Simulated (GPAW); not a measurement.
# STM contrast on 1T-BiSeBr monolayer

What would a tunnelling microscope show on 1T-BiSeBr monolayer?

Main program and level: GPAW 26.7.0; GPAW, PAW setups; layer in a repeated cell with vacuum, relaxation of atoms and in-plane cell, in the first sound run; inputs show where later runs differ.

Report form: the programs' logs are mostly left out.

### Step 1. The structure

The cell holds 3 atoms: 1 Br, 1 Bi and 1 Se. Its edges and angles: a = 4.220 Å, b = 4.220 Å, c = 21.005 Å, α = 90.0°, β = 90.0°, γ = 120.0°. Vacuum lies along c.

### Step 2. Relaxation

Forces are removed first; all later runs use this geometry.

run.py

```python
import json
import numpy as np
from ase import Atoms
from ase.filters import FrechetCellFilter
from ase.optimize import BFGS
from gpaw import GPAW, PW

slab = Atoms(
    ['Br', 'Bi', 'Se'],
    positions=[
        [2.11000, 1.21821, 9.00000],
        [0.00000, 0.00000, 10.56632],
        [-0.00000, 2.43642, 12.00513]],
    cell=[[4.22, 0.0, 0.0], [-2.11, 3.65463, 0.0], [0.0, 0.0, 21.0051]],
    pbc=[True, True, True])

slab.calc = GPAW(mode=PW(600), xc='PBE', kpts={'size': (9, 9, 1), 'gamma': True},
                 occupations={'name': 'fermi-dirac', 'width': 0.05}, nbands='160%',
                 convergence={'density': 1e-05}, maxiter=200,
                 symmetry={'tolerance': 1e-3}, txt='slab.txt')
result = {}
# The in-plane cell is free; stress needs a cell that repeats along all three vectors
path = []
opt = BFGS(FrechetCellFilter(slab, mask=[1, 1, 0, 0, 0, 1]), maxstep=0.2)
opt.attach(lambda: path.append((slab.get_potential_energy(), slab.positions.tolist(), slab.get_forces().tolist())))
result['relaxed'] = bool(opt.run(fmax=0.02, steps=45))
result['path'] = path
result['cell'] = slab.cell.tolist()
print('in-plane lattice', slab.cell.cellpar().round(4)[[0, 1, 5]])
energy = slab.get_potential_energy()
fermi = slab.calc.get_fermi_level()
v = slab.calc.get_electrostatic_potential().mean((0, 1)) - fermi
n = slab.calc.get_pseudo_density().mean((0, 1))
L = slab.cell[2, 2]
z = np.arange(len(v)) * L / len(v)
low, high = slab.positions[:, 2].min(), slab.positions[:, 2].max()
below, above = np.interp([low - 6.8, high + 6.8], z, v)
slopes = [np.interp(x, z, np.gradient(v, z)) for x in (low - 6.8, high + 6.8)]
eps = np.array([[slab.calc.get_eigenvalues(k, s) for k in range(len(slab.calc.get_ibz_k_points()))]
                for s in range(slab.calc.get_number_of_spins())]) - fermi
top, bottom = eps[eps < 0].max(), eps[eps > 0].min()
dipole = slab.get_dipole_moment()[2]
print(f'energy {energy:.4f} eV, Fermi level {fermi:.4f} eV, dipole {dipole:.5f} e A')
print(f'potential 6.8 A off the faces, from the Fermi level: lower {below:.4f} eV, upper {above:.4f} eV')
print(f'slope of the potential there: lower {slopes[0]:.5f}, upper {slopes[1]:.5f} eV/A')
print(f'nearest levels on the mesh: {top:.4f} and {bottom:.4f} eV')
print('magnetic moment', round(slab.get_magnetic_moment(), 3))
result.update(energy=energy, fermi=fermi, dipole=dipole, below=below, above=above, slopes=slopes, edges=[top, bottom],
              z=z.tolist(), v=v.tolist(), n=n.tolist(), positions=slab.positions.tolist(),
              forces=slab.get_forces(apply_constraint=False).tolist(), moments=slab.get_magnetic_moments().tolist())
json.dump(result, open('result.json', 'w'))
```

On the command line:

```bash
OMP_NUM_THREADS=1 OPENBLAS_NUM_THREADS=1 python run.py
```

Elapsed: 7.2 min, on 1 thread of Arm Neoverse V2, shared host; peak memory 0.44 GiB.

Numbers from this step:

| Item | Value |
| --- | --- |
| dipole along the normal | 0.04162 e·Å |
| levels nearest the Fermi level on the mesh | -0.8327, 0.7244 eV from the Fermi level |

The electrostatic potential energy of an electron (without an applied field's), less the Fermi level, planar mean by z:

```
z (Å)  electrostatic potential energy of an electron (without an applied field's), less the Fermi level, planar mean (eV)
  0.0                                                                                                                5.56
  0.5                                                                                                                5.57
  1.0                                                                                                                5.58
  1.5                                                                                                                5.59
  2.0                                                                                                                5.60
  2.5                                                                                                                5.62
  3.0                                                                                                                5.63
  3.5                                                                                                                5.64
  4.0                                                                                                                5.65
  4.5                                                                                                                5.66
  5.0                                                                                                                5.67
  5.5                                                                                                                5.68
  6.0                                                                                                                5.69
  6.5                                                                                                                5.68
  7.0                                                                                                                5.57
  7.5                                                                                                                4.98
  8.0                                                                                                                2.13
  8.5                                                                                                               -6.30
  9.0                                                                                                               -6.34
  9.5                                                                                                              -0.588
 10.0                                                                                                               -4.11
 10.5                                                                                                               -13.6
 11.0                                                                                                               -10.4
 11.5                                                                                                               -4.33
 12.0                                                                                                               -9.96
 12.5                                                                                                               -6.36
 13.0                                                                                                                2.16
 13.5                                                                                                                4.64
 14.0                                                                                                                5.23
 14.5                                                                                                                5.36
 15.0                                                                                                                5.41
 15.5                                                                                                                5.42
 16.0                                                                                                                5.44
 16.5                                                                                                                5.45
 17.0                                                                                                                5.46
 17.5                                                                                                                5.47
 18.0                                                                                                                5.49
 18.5                                                                                                                5.50
 19.0                                                                                                                5.51
 19.5                                                                                                                5.52
 20.0                                                                                                                5.53
 20.5                                                                                                                5.54
```

The pseudo valence density, planar mean oscillates, so the rows of the table below give means over windows of 1 Å about each position, cut where the curve ends. Its maxima inside the range that stand out by 2 % of the span (Å: e/Å³): 9.1: 0.291, 10.7: 0.972, 12.6: 0.249. Its minima: 9.6: 0.217, 12.3: 0.151.

Pseudo valence density, planar mean against z; means over each step:

z (Å), pseudo valence density, planar mean (e/Å³) and a bar:
```
        5      0.000 
        6      0.001 
        7      0.013 #
        8      0.166 ########
        9      0.267 #############
       10      0.380 ##################
       11      0.621 ##############################
       12      0.246 ############
       13      0.142 #######
       14      0.012 #
       15      0.001 
       16      0.000
```

The relaxation lowered the energy of the cell by 0.289 eV (energies extrapolated to zero smearing; the optimiser's log prints free energies). The largest force left on a free atom is 0.020 eV/Å.

[end of part 1 of 2]

[Logs are printed without paths, hosts, clocks, repeated set-up lines and the standing remarks that a program may print on its own settings, such as how far it seeks lower states.]

[Hosts, paths, dates, database ids (printed as entryN), source tags and the programs' standing remarks are cut or masked in the printed files.]
